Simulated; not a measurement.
Records of electronic-structure calculations.

```cif
data_limnso
_symmetry_space_group_name_H-M 'Pmmn:1'
_symmetry_Int_Tables_number 59
_cell_length_a 3.0044
_cell_length_b 4.9363
_cell_length_c 6.8033
_cell_angle_alpha 90.000
_cell_angle_beta 90.000
_cell_angle_gamma 90.000
_cell_volume 100.90
loop_
_atom_site_label
_atom_site_type_symbol
_atom_site_symmetry_multiplicity
_atom_site_Wyckoff_symbol
_atom_site_fract_x
_atom_site_fract_y
_atom_site_fract_z
_atom_site_occupancy
Mn1 Mn 2 a 0.50000 0.50000 0.39449 1
S1 S 2 b 0.50000 0.00000 0.85310 1
O1 O 2 b 0.50000 0.00000 0.41687 1
Li1 Li 2 a 0.50000 0.50000 0.79645 1
_calc_subject 'LiMnSO, from a guessed structure to a relaxed one'
_calc_method 'DFT, PBEsol, plane-wave PAW, files of the set soft_1, scalar-relativistic, ferromagnetic start, cell and ions relaxed at zero pressure; PAW set soft_1 (and 1 further level or step)'
_calc_program 'unnamed code'
_calc_settings_of_one_run 'cutoff 420 eV, 8×5×4 k-mesh, Fermi-Dirac occupations, smearing width 0.05 eV, collinear spin, PAW set soft 1, starting moments 4 4 0 0 0 0 0 0 μB'
_calc_cost '2 runs, 2 min in all on 4 threads of Arm Neoverse V1, shared host (the runs of this entry)'
_calc_notes 'In doubt: warnings of the run leave room for a lower electronic state, so energies may not be the lowest and differences between runs may mislead. The run is spin-polarised, with a total moment of 8.00 μB a cell (absolute 8.30). The program’s warnings: other magnetic order. The program estimates, without running it, that another magnetic order lies lower than the one relaxed here.'
_calc_space_group_relaxed 'Pmmn'
_calc_conventional_cell 'a = 3.004, b = 4.936, c = 6.803 Å; α = 90.0°, β = 90.0°, γ = 90.0°'
_calc_volume_per_atom '12.61 Å³ (guess 13.21)'
_calc_total_moment '8.00 μB in the cell of 8 atoms'
```

[Logs are printed without paths, hosts, clocks, repeated set-up lines and the standing remarks that a program may print on its own settings, such as how far it seeks lower states.]

[Hosts, paths, dates, database ids (printed as entryN), source tags and the programs' standing remarks are cut or masked in the printed files.]
